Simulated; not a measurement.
# LiF (001) on Pt(100): work function and capacitance, part 2 of 7

Aim: how a film of LiF (001) changes the work function of Pt(100), and how thick it looks to a field.

Plane-wave DFT, PBE-D3(BJ), built-in PAW.

So far, work function, upper face (eV): step 2 (the bare metal) 5.58.

## Step 3: Film on the metal, relaxed, 6 atoms, units 1

System of this step: 1 unit of LiF (001) on Pt(100). The cell holds 6 atoms: 4 Pt, 1 Li and 1 F. Cell: a = 2.850 Å, b = 2.850 Å, c = 26.523 Å, α = 90.0°, β = 90.0°, γ = 90.0°. Regions: metal, 4 atoms (4 Pt); film, 2 atoms (1 Li and 1 F). Vacuum lies along c.

The structure is relaxed first, because levels and dipoles at a surface follow the positions of the outer atoms.

File input.yaml:

```yaml
crystal:
  lattice:
    - [2.84964033, 0.0, 0.0]
    - [0.0, 2.84964033, 0.0]
    - [0.0, 0.0, 26.5232486265]
  atoms:
    - { symbol: Pt, position: [0.5, 0.5, 0.3393249495] }
    - { symbol: Pt, position: [0.0, 0.0, 0.4116042883] }
    - { symbol: Pt, position: [0.5, 0.5, 0.4838836272] }
    - { symbol: Pt, position: [0.0, 0.0, 0.5561629661] }
    - { symbol: Li, position: [0.0, 0.0, 0.6606750505] }
    - { symbol: F, position: [0.5, 0.5, 0.6606750505] }
kpoints:
  mp_grid: { grid: [12, 12, 1] }
hamiltonian:
  xc: pbe
  dispersion: d3bj
scf:
  occupations: { method: fermi_dirac, width: 0.1 }
  convergence: { dr2_threshold: 1.0e-09 }
efield:
  axis: 3
  dipole_correction: true
  ramp_position: 0.97
  ramp_width: 0.06
relax:
  f_tol: 0.005
  max_steps: 90
  constraints: [{ sites: [0, 1] }]
output:
  write_potential: true
  write_density: true
  volumetric_format: npy
```

Run with:

```
$ dft run input.yaml --threads 4 --pin off --max-ram 8192MiB --backend cpu --events-out ev --progress --plain --runs-dir out
```

Numbers of over 12 decimals in the logs are rounded to 6 here.

What it wrote:

```text
[...]
Crystal: 6 atoms, lattice volume = 215.381 Å³
Basis set: ecut = 420 eV, 4253 PW (Γ), exchange–correlation on 40×40×360 points (8 copies of the dense FFT grid, shifted against one another)
Bands: 50, of which v1, the nominal top of the filled ones, is band 41 counted from 1 (40 counted from 0)
Symmetry: 8 space group operations
[...]
k-points: 28 of 144
[...]
SCF iter   1: F=—  HF=-51108.558564 eV  |F-HF|=—  |Δ(HF+E_count)|=         —  Δρ=7.86e-3  dr2=8.88e-1  ethr=1.77e-3  p=0.046 e·Å  D=3.90e-2 V/Å  ΔV_dip=-1.03 eV  dr2_dipole=1.33e-2  V_vac-E_F(+/−)=4.11/5.14 eV  ⟨swp⟩=8.0  Hψ=5884  notcnv=0  defer=16
[...]
SCF iter  11: F=-51108.515045 eV  HF=-51108.515045 eV  |F-HF|=2.60e-9  |Δ(HF+E_count)|=   1.05e-8  Δρ=3.41e-7  dr2=3.64e-10  ethr=1.22e-12  p=0.033 e·Å  D=2.79e-2 V/Å  ΔV_dip=-0.74 eV  dr2_dipole=2.45e-12  V_vac-E_F(+/−)=4.86/5.60 eV  ⟨swp⟩=8.0  Hψ=8108  notcnv=0
SCF 1 converged in 11 iterations: F = -51108.515045 eV  dr2 = 3.64e-10
[...]
relax step   1: F+E_penalty+E_count = -51108.51504528 eV  Δ(F+E_penalty+E_count) = +0.000e0 eV  max|allowed force component| = 6.980e-1 eV/Å  Δτ_max = 0.0000 Å  (11 SCF iters, accepted)
[...]
SCF iter  13: F=-51108.551511 eV  HF=-51108.551511 eV  |F-HF|=9.75e-10  |Δ(HF+E_count)|=   1.51e-8  Δρ=1.45e-7  dr2=5.49e-11  ethr=1.22e-12  p=0.004 e·Å  D=3.47e-3 V/Å  ΔV_dip=-0.09 eV  dr2_dipole=4.20e-15  V_vac-E_F(+/−)=5.49/5.58 eV  ⟨swp⟩=8.0  Hψ=8062  notcnv=0
SCF 2 converged in 13 iterations: F = -51108.551511 eV  dr2 = 5.49e-11
[...]
relax step   2: F+E_penalty+E_count = -51108.55151126 eV  Δ(F+E_penalty+E_count) = -3.647e-2 eV  max|allowed force component| = 5.081e-1 eV/Å  Δτ_max = 0.1950 Å  (13 SCF iters, accepted)
[...]
SCF iter  11: F=-51108.570453 eV  HF=-51108.570453 eV  |F-HF|=2.37e-9  |Δ(HF+E_count)|=   7.77e-9  Δρ=2.57e-7  dr2=2.59e-10  ethr=1.22e-12  p=0.008 e·Å  D=7.10e-3 V/Å  ΔV_dip=-0.19 eV  dr2_dipole=4.31e-13  V_vac-E_F(+/−)=5.40/5.59 eV  ⟨swp⟩=8.0  Hψ=7808  notcnv=0
SCF 3 converged in 11 iterations: F = -51108.570453 eV  dr2 = 2.59e-10
relax step   3: F+E_penalty+E_count = -51108.57045321 eV  Δ(F+E_penalty+E_count) = -1.894e-2 eV  max|allowed force component| = 4.263e-2 eV/Å  Δτ_max = 0.0950 Å  (11 SCF iters, accepted)
[...]
relax step   4: F+E_penalty+E_count = -51108.57098410 eV  Δ(F+E_penalty+E_count) = -5.309e-4 eV  max|allowed force component| = 7.572e-3 eV/Å  Δτ_max = 0.0387 Å  (10 SCF iters, accepted)
SCF iter   1: F=—  HF=-51108.571305 eV  |F-HF|=—  |Δ(HF+E_count)|=         —  Δρ=4.84e-5  dr2=7.05e-5  ethr=2.44e-7  p=0.010 e·Å  D=8.76e-3 V/Å  ΔV_dip=-0.23 eV  dr2_dipole=3.03e-5  V_vac-E_F(+/−)=5.35/5.59 eV  ⟨swp⟩=2.1  Hψ=2182  notcnv=0  defer=45
[...]
SCF iter   7: F=-51108.570992 eV  HF=-51108.570992 eV  |F-HF|=1.03e-8  |Δ(HF+E_count)|=   1.91e-9  Δρ=3.45e-7  dr2=4.77e-10  ethr=1.22e-12  p=0.011 e·Å  D=9.43e-3 V/Å  ΔV_dip=-0.25 eV  dr2_dipole=4.67e-12  V_vac-E_F(+/−)=5.34/5.59 eV  ⟨swp⟩=7.4  Hψ=8590  notcnv=0
SCF 5 converged in 7 iterations: F = -51108.570992 eV  dr2 = 4.77e-10
relax step   5: F+E_penalty+E_count = -51108.57099230 eV  Δ(F+E_penalty+E_count) = -8.192e-6 eV  max|allowed force component| = 4.170e-4 eV/Å  Δτ_max = 0.0025 Å  (7 SCF iters, accepted)
NSCF: frozen V_eff on 28 k-points
[...]
SCF converged after 7 iterations
Free energy (F): -51108.570992 eV
[...]
Internal energy: -51108.360953 eV  (E = F + TS)
E sigma→0 (E₀):  -51108.465973 eV
Entropy (-TS):   -0.210039 eV (-35.006 meV/atom)
Fermi energy:    3.239954 eV
Dipole field:    D = 0.009432 V/Å  (p = 0.011227 e·Å, saw-weighted, corrected)
Work function:   Φ+ = 5.3371 eV   Φ− = 5.5873 eV
[...]
--- Forces (eV/Å), atoms counted from 1 ---
  atom   1  Pt    -0.00000000     0.00000000     0.38534501
  atom   2  Pt    -0.00000000     0.00000000    -0.38540232
  atom   3  Pt     0.00000000     0.00000000     0.00035629
  atom   4  Pt     0.00000000     0.00000000    -0.00041700
  atom   5  Li     0.00000000     0.00000000    -0.00010209
  atom   6  F     -0.00000000     0.00000000     0.00021215
  max |Σ_I F_I| component: 7.95e-6 eV/Å
--- Band table (eV; the first three rows and the last of 28) ---
  k-point 0: bands = [... 37 lower, 2.2308, 2.4438, 2.4438, 3.0329, 3.3083, 3.4689, 3.4689, 3.9387, ... 5 higher]
  k-point 1: bands = [... 37 lower, 1.9102, 2.1658, 2.6807, 2.8805, 3.0799, 3.2294, 3.5348, 4.3886, ... 5 higher]
  k-point 2: bands = [... 37 lower, 1.9397, 1.9602, 2.6490, 2.6824, 2.9487, 3.2259, 3.5578, 5.2281, ... 5 higher]
  k-point 27: bands = [... 37 lower, 3.3421, 3.3950, 3.9487, 4.0457, 6.2258, 6.2258, 9.3018, 9.3018, ... 5 higher]
--- Relaxed structure (5 steps of the walk, 5 accepted, 0 SCFs on fresh bases) ---
  F+E_penalty+E_count = -51108.57099230 eV   max|allowed force component| = 4.170e-4 eV/Å
  atoms:
    - { symbol: Pt, position: [0.5, 0.5, 0.339325] }
    - { symbol: Pt, position: [0.0, 0.0, 0.411604] }
    - { symbol: Pt, position: [0.5, 0.5, 0.482135] }
    - { symbol: Pt, position: [0, 0.0, 0.552043] }
    - { symbol: Li, position: [0, 0.0, 0.667319] }
    - { symbol: F, position: [0.5, 0.5, 0.668320] }
```

Run time: 67 s. Hardware: 4 threads of AMD EPYC (Zen 3), shared host; peak memory 0.68 GiB.

Relaxation path:

```tsv
step	energy less that of the first step (eV)	largest force component (eV/Å)
1	0.0000	0.6980
2	-0.0365	0.5081
3	-0.0554	0.0426
4	-0.0559	0.0076
5	-0.0559	0.0004
```

Forces are held to the 8 operations that the run works with; a distortion that breaks them can't arise in this run.

The atoms that moved most (Å):

```tsv
atom	dx	dy	dz	length
F6	0.000	0.000	0.203	0.203
Li5	0.000	0.000	0.176	0.176
Pt4	0.000	0.000	-0.109	0.109
Pt3	0.000	0.000	-0.046	0.046
```

Final coordinates:

```cif
data_structure
_symmetry_space_group_name_H-M 'P 1'
_symmetry_Int_Tables_number 1
_cell_length_a 2.8496
_cell_length_b 2.8496
_cell_length_c 26.5232
_cell_angle_alpha 90.000
_cell_angle_beta 90.000
_cell_angle_gamma 90.000
_cell_volume 215.38
loop_
_atom_site_label
_atom_site_type_symbol
_atom_site_fract_x
_atom_site_fract_y
_atom_site_fract_z
_atom_site_occupancy
Pt1 Pt 0.50000 0.50000 0.33932 1
Pt2 Pt 0.00000 0.00000 0.41160 1
Pt3 Pt 0.50000 0.50000 0.48213 1
Pt4 Pt 0.00000 0.00000 0.55204 1
Li5 Li 0.00000 0.00000 0.66732 1
F6 F 0.50000 0.50000 0.66832 1
```

Numbers from this step:

```yaml
energy_at_zero_smearing: -51108.4660 eV
work_function_upper_face: 5.337 eV
work_function_lower_face: 5.587 eV
dipole_along_the_normal: 0.01123 e·Å
step_between_the_vacuum_levels: -0.2502 eV
```

Running mean over 1.917 and then 2.015 Å of the planar mean; the ramp of the sawtooth is left out. Table of electron's electrostatic potential energy less the Fermi level by z:

z (Å), electron's electrostatic potential energy less the Fermi level (eV) and a bar from the least value:
```
        4        5.6 ##############################
        5        5.6 ##############################
        6        5.5 ##############################
        7        3.8 ###########################
        8       -2.7 ################
        9       -9.4 #####
       10      -11.4 #
       11      -11.8 
       12      -12.1 
       13      -12.1 
       14      -11.6 #
       15       -7.6 ########
       16       -1.2 ##################
       17        0.3 #####################
       18       -0.2 ####################
       19        2.9 #########################
       20        5.1 #############################
       21        5.3 ##############################
       22        5.3 ##############################
       23        5.3 ##############################
```

The relaxation took 5 steps and lowered the energy by 0.056 eV; the largest force on the free atoms ends at 4.2e-4 eV/Å.

The work function is now 5.34 eV, -0.24 eV from the bare metal.

## Step 4: Single point, 6 atoms, units 1, field 0.1 V/Å

A sawtooth potential applies the field, turning back in the middle of the vacuum. With the dipole correction the typed value is the field outside the slab. The induced dipole is small, so the SCF threshold is tight.

File input.yaml:

```yaml
crystal:
  lattice:
    - [2.84964033, 0.0, 0.0]
    - [0.0, 2.84964033, 0.0]
    - [0.0, 0.0, 26.5232486265]
  atoms:
    - { symbol: Pt, position: [0.5, 0.5, 0.3393249495] }
    - { symbol: Pt, position: [0.0, 0.0, 0.4116042883] }
    - { symbol: Pt, position: [0.5, 0.5, 0.4821348465] }
    - { symbol: Pt, position: [0.0, 0.0, 0.5520430212] }
    - { symbol: Li, position: [0.0, 0.0, 0.6673194006] }
    - { symbol: F, position: [0.5, 0.5, 0.6683203523] }
kpoints:
  mp_grid: { grid: [12, 12, 1] }
hamiltonian:
  xc: pbe
  dispersion: d3bj
scf:
  occupations: { method: fermi_dirac, width: 0.1 }
  convergence: { dr2_threshold: 1.0e-10 }
efield:
  axis: 3
  dipole_correction: true
  ramp_position: 0.9682
  ramp_width: 0.0673
  amplitude: 0.1
output:
  write_potential: true
  write_density: true
  volumetric_format: npy
```

What it wrote:

```text
[...]
Crystal: 6 atoms, lattice volume = 215.381 Å³
Basis set: ecut = 420 eV, 4253 PW (Γ)
Bands: 50, of which v1, the nominal top of the filled ones, is band 41 counted from 1 (40 counted from 0)
Symmetry: 8 space group operations
[...]
k-points: 28 of 144
[...]
SCF iter   1: F=—  HF=-51112.030391 eV  |F-HF|=—  |Δ(HF+E_count)|=         —  Δρ=6.66e-2  dr2=1.93e1  ethr=3.10e-3  p=0.052 e·Å  D=4.40e-2 V/Å  ΔV_dip=-1.17 eV  dr2_dipole=1.30e0  V_vac-E_F(+/−)=5.34/4.09 eV  ⟨swp⟩=7.9  Hψ=5786  notcnv=0  defer=12
[...]
SCF iter  19: F=-51108.574447 eV  HF=-51108.574447 eV  |F-HF|=1.38e-10  |Δ(HF+E_count)|=  2.18e-10  Δρ=9.69e-8  dr2=3.50e-11  ethr=1.00e-12  p=0.057 e·Å  D=4.78e-2 V/Å  ΔV_dip=-1.27 eV  dr2_dipole=3.56e-13  V_vac-E_F(+/−)=6.08/4.93 eV  ⟨swp⟩=15.0  Hψ=4508  notcnv=0
SCF 1 converged in 19 iterations: F = -51108.574447 eV  dr2 = 3.50e-11
[...]
SCF converged after 19 iterations
Free energy (F): -51108.574447 eV
[...]
Internal energy: -51108.364397 eV  (E = F + TS)
E sigma→0 (E₀):  -51108.469422 eV
Entropy (-TS):   -0.210049 eV (-35.008 meV/atom)
Fermi energy:    3.190042 eV
Dipole field:    D = 0.047804 V/Å  (p = 0.056900 e·Å, saw-weighted, corrected)
Work function:   not extracted (applied field tilts the vacuum); planar V_es + V_field profile in the machine report
[...]
--- Band table (eV; the first three rows and the last of 28) ---
  k-point 0: bands = [... 37 lower, 2.1808, 2.3938, 2.3938, 2.9829, 3.2584, 3.4190, 3.4190, 3.8841, ... 5 higher]
  k-point 1: bands = [... 37 lower, 1.8612, 2.1187, 2.6307, 2.8305, 3.0295, 3.1794, 3.4849, 4.3350, ... 5 higher]
  k-point 2: bands = [... 37 lower, 1.8893, 1.9131, 2.5992, 2.6323, 2.9001, 3.1760, 3.5079, 5.1737, ... 5 higher]
  k-point 27: bands = [... 37 lower, 3.2924, 3.3449, 3.8992, 3.9953, 6.1758, 6.1758, 9.2513, 9.2513, ... 5 higher]
```

It took 29 s on 4 threads; peak memory 0.71 GiB.

Numbers from this step:

* energy at zero smearing: -51108.4694 eV
* dipole along the normal: 0.05690 e·Å

The dipole is 0.0569 e·Å.

## Step 5: Atoms held, 6 atoms, units 1, field -0.1 V/Å

Changes to input.yaml since step 4:

```diff
@@ -25,3 +25,3 @@
   ramp_width: 0.0673
-  amplitude: 0.1
+  amplitude: -0.1
 output:
```

What it wrote:

```text
[...]
Crystal: 6 atoms, lattice volume = 215.381 Å³
Basis set: ecut = 420 eV, 4253 PW (Γ)
Bands: 50, of which v1, the nominal top of the filled ones, is band 41 counted from 1 (40 counted from 0)
Symmetry: 8 space group operations
[...]
k-points: 28 of 144
[...]
SCF iter   1: F=—  HF=-51111.991633 eV  |F-HF|=—  |Δ(HF+E_count)|=         —  Δρ=6.64e-2  dr2=1.90e1  ethr=3.10e-3  p=-0.052 e·Å  D=-4.40e-2 V/Å  ΔV_dip=1.17 eV  dr2_dipole=1.28e0  V_vac-E_F(+/−)=4.13/5.38 eV  ⟨swp⟩=7.8  Hψ=5825  notcnv=0  defer=9
[...]
SCF iter  21: F=-51108.572200 eV  HF=-51108.572200 eV  |F-HF|=7.28e-11  |Δ(HF+E_count)|=  3.64e-11  Δρ=8.22e-8  dr2=2.64e-11  ethr=1.00e-12  p=-0.034 e·Å  D=-2.89e-2 V/Å  ΔV_dip=0.77 eV  dr2_dipole=4.35e-15  V_vac-E_F(+/−)=4.53/6.19 eV  ⟨swp⟩=14.5  Hψ=4205  notcnv=0
SCF 1 converged in 21 iterations: F = -51108.572200 eV  dr2 = 2.64e-11
[...]
SCF converged after 21 iterations
Free energy (F): -51108.572200 eV
[...]
Internal energy: -51108.362169 eV  (E = F + TS)
E sigma→0 (E₀):  -51108.467185 eV
Entropy (-TS):   -0.210031 eV (-35.005 meV/atom)
Fermi energy:    3.290496 eV
Dipole field:    D = -0.028884 V/Å  (p = -0.034380 e·Å, saw-weighted, corrected)
Work function:   not extracted (applied field tilts the vacuum); planar V_es + V_field profile in the machine report
[...]
--- Band table (eV; the first three rows and the last of 28) ---
  k-point 0: bands = [... 37 lower, 2.2813, 2.4944, 2.4944, 3.0834, 3.3589, 3.5195, 3.5195, 3.9934, ... 5 higher]
  k-point 1: bands = [... 37 lower, 1.9598, 2.2137, 2.7314, 2.9310, 3.1309, 3.2799, 3.5854, 4.4424, ... 5 higher]
  k-point 2: bands = [... 37 lower, 1.9896, 2.0090, 2.6994, 2.7331, 2.9980, 3.2765, 3.6084, 5.2826, ... 5 higher]
  k-point 27: bands = [... 37 lower, 3.3924, 3.4458, 3.9988, 4.0967, 6.2765, 6.2765, 9.3528, 9.3528, ... 5 higher]
```

It took 30 s on 4 threads; peak memory 0.72 GiB; 1.7 min of CPU time.

This step gave:

```yaml
energy_at_zero_smearing: -51108.4672 eV
dipole_along_the_normal: -0.03438 e·Å
```

The dipole is -0.0344 e·Å.

## Step 6: Response with the atoms held, 6 atoms, units 1

This step: plane-wave DFT, PBE-D3(BJ), built-in PAW; a film on a metal in a field, atoms held.

The two fields give this film's response with the atoms held: the electronic part.

This step gave:

* equivalent conductor thickness p/(ε₀AE): 10.17 Å
* distance between the outer atoms: 8.726 Å
* vacuum-equivalent thickness: 0.07634 Å
* film thickness: 3.084 Å

Local field over the applied field, running mean. From the potentials at -0.1 and 0.1 V/Å; running mean over 1.917 and then 2.015 Å. The local field over applied field by z:

```tsv
z (Å)	local field over applied field
4.5	0.996
5.0	0.989
5.5	0.970
6.0	0.926
6.5	0.838
7.0	0.695
7.5	0.511
8.0	0.316
8.5	0.156
9.0	0.0544
9.5	0.00812
10.0	-0.00133
10.5	0.00195
11.0	0.00454
11.5	0.00533
12.0	0.00532
12.5	0.00497
13.0	0.00306
13.5	2.6e-4
14.0	0.00421
14.5	0.0329
15.0	0.0941
15.5	0.181
16.0	0.270
16.5	0.331
17.0	0.365
17.5	0.401
18.0	0.470
18.5	0.584
19.0	0.720
19.5	0.842
20.0	0.927
20.5	0.972
21.0	0.990
21.5	0.997
22.0	0.999
```

Electrons, planar mean, per unit field. The induced electron density by z:

```tsv
z (Å)	induced electron density (e/Å³ per V/Å)
4.5	1.3e-5
5.0	3.8e-5
5.5	1.1e-4
6.0	3.0e-4
6.5	7.6e-4
7.0	0.00179
7.5	0.00350
8.0	0.00423
8.5	3.2e-4
9.0	4.0e-4
9.5	-1.7e-4
10.0	-2.6e-4
10.5	2.0e-4
11.0	-1.5e-4
11.5	8.4e-5
12.0	-1.5e-5
12.5	-1.6e-4
13.0	-5.8e-5
13.5	1.8e-4
14.0	7.3e-5
14.5	3.9e-5
15.0	5.7e-5
15.5	-0.00308
16.0	-0.00229
16.5	1.7e-4
17.0	0.00196
17.5	-2.9e-4
18.0	-0.00112
18.5	-0.00350
19.0	-0.00198
19.5	-8.0e-4
20.0	-2.9e-4
20.5	-9.2e-5
21.0	-2.8e-5
21.5	-8.0e-6
22.0	-2.2e-6
```

By hand: between -0.1 and 0.1 V/Å the dipole changes by 0.09128 e·Å, a slope of 0.4564 e·Å²/V. A perfect conductor of thickness t has p = ε₀AEt, so t = 180.95 × 0.4564 / 8.120 = 10.17 Å (e/ε₀ = 180.95 V·Å, A in Å²).

From the metal's top layer to the film's top atom it is 3.1 Å, gap included. Seen from far outside, the potential is that of a bare conductor whose surface lies 0.08 Å under the top atom: the vacuum-equivalent thickness, 0.08 Å.

[end of part 2 of 7]

[Logs are printed without paths, hosts, clocks, repeated set-up lines and the standing remarks that a program may print on its own settings, such as how far it seeks lower states.]

[Hosts, paths, dates, database ids (printed as entryN), source tags and the programs' standing remarks are cut or masked in the printed files.]

[Maps of the electrostatic potential energy from the program leave out the sawtooth potential of an applied field or a dipole correction, so their vacuum need not be flat; planar profiles and work functions include it.]
